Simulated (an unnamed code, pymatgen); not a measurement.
# Powder indexing, worked

The list is the powder pattern of one crystalline phase, taken with X-rays of λ = 0.4959 Å. Its formula is CdNi2N2.

Simulated with pymatgen: kinematic powder X-ray diffraction, neutral independent atoms without anomalous dispersion, Lorentz-polarisation factor of an unpolarised beam without monochromator; no thermal factor. Listed are lines of intensity 1 or more between 0° and 30°, the first 20.

```csv
2θ (°),I
6.192,6.5
8.136,82.9
11.967,25.4
12.324,100.0
12.403,36.8
15.077,42.4
16.312,1.3
17.154,22.1
17.268,12.6
19.292,13.1
19.569,36.8
21.384,13.9
21.522,20.3
22.913,4.5
23.000,10.0
23.085,3.3
24.574,3.1
24.754,24.8
24.794,16.5
24.954,3.9
```

Q: What are the crystal system, the lattice parameters and the possible space groups?

The lines index on tetragonal axes, where 1/d² = (h² + k²)/a² + l²/c². Least squares over the listed lines gives 1/a² = 0.069985 and 1/c² = 0.011863 Å⁻².

| 2θ (°) | 1/d² obs | hkl | 1/d² calc |
| --- | --- | --- | --- |
| 6.192 | 0.04745 | 002 | 0.04745 |
| 8.136 | 0.08186 | 101 | 0.08185 |
| 11.967 | 0.17675 | 103 | 0.17675 |
| 12.324 | 0.18741 | 112 | 0.18742 |
| 12.403 | 0.18981 | 004 | 0.18981 |
| 15.077 | 0.27996 | 200 | 0.27994 |
| 16.312 | 0.32738 | 202 | 0.32739 |
| 17.154 | 0.36179 | 211 | 0.36179 |
| 17.268 | 0.36657 | 105 | 0.36656 |
| 19.292 | 0.45668 | 213 | 0.45669 |
| 19.569 | 0.46976 | 204 | 0.46975 |
| 21.384 | 0.55988 | 220 | 0.55988 |
| 21.522 | 0.56705 | 116 | 0.56704 |
| 22.913 | 0.64170 | 301 | 0.64172 |
| 23.000 | 0.64652 | 215 | 0.64650 |
| 23.085 | 0.65124 | 107 | 0.65127 |
| 24.574 | 0.73663 | 303 | 0.73663 |
| 24.754 | 0.74729 | 312 | 0.74730 |
| 24.794 | 0.74967 | 224 | 0.74968 |
| 24.954 | 0.75923 | 008 | 0.75923 |

Cell: a = 3.780 Å, c = 9.181 Å; volume 131.2 Å³.

All indices obey h+k+l=2n, so the lattice is body-centred (I). The space group sets no further condition on zones or rows. Absences alone leave I4, I-4, I4/m, I422, I4mm, I-4m2, I-42m and I4/mmm; intensities must choose among them.

In the model, 2 formula units of CdNi2N2 fill the cell, 13.1 Å³ a site, density 6.53 g/cm³.

The pattern was computed from this structure, CdNi2N2, I4/mmm (no. 139):

| site | atom | x | y | z |
| --- | --- | --- | --- | --- |
| 2a | Cd | 0 | 0 | 0 |
| 4d | Ni | 1/2 | 0 | 1/4 |
| 4e | N | 0 | 0 | 0.2329 |

The structure is made up (other elements in a known structure type) and was relaxed with DFT (PBEsol) in that symmetry; it need not be stable.

Measured cost of the runs behind these results (CdNi2N2), all on 4 threads of Arm Neoverse V2, shared host:

| program | run | level | atoms | k-mesh | cutoff | wall time |
| --- | --- | --- | --- | --- | --- | --- |
| pymatgen | X-ray powder pattern | – | – | – | – | 1.6 s |
| unnamed code | cell relaxation | PBEsol, spin-polarised | 5 | 11×11×11 | 420 eV | 2.4 min |

[Logs are printed without paths, hosts, clocks, repeated set-up lines and the standing remarks that a program may print on its own settings, such as how far it seeks lower states.]

[A formula made up here can match a known compound.]
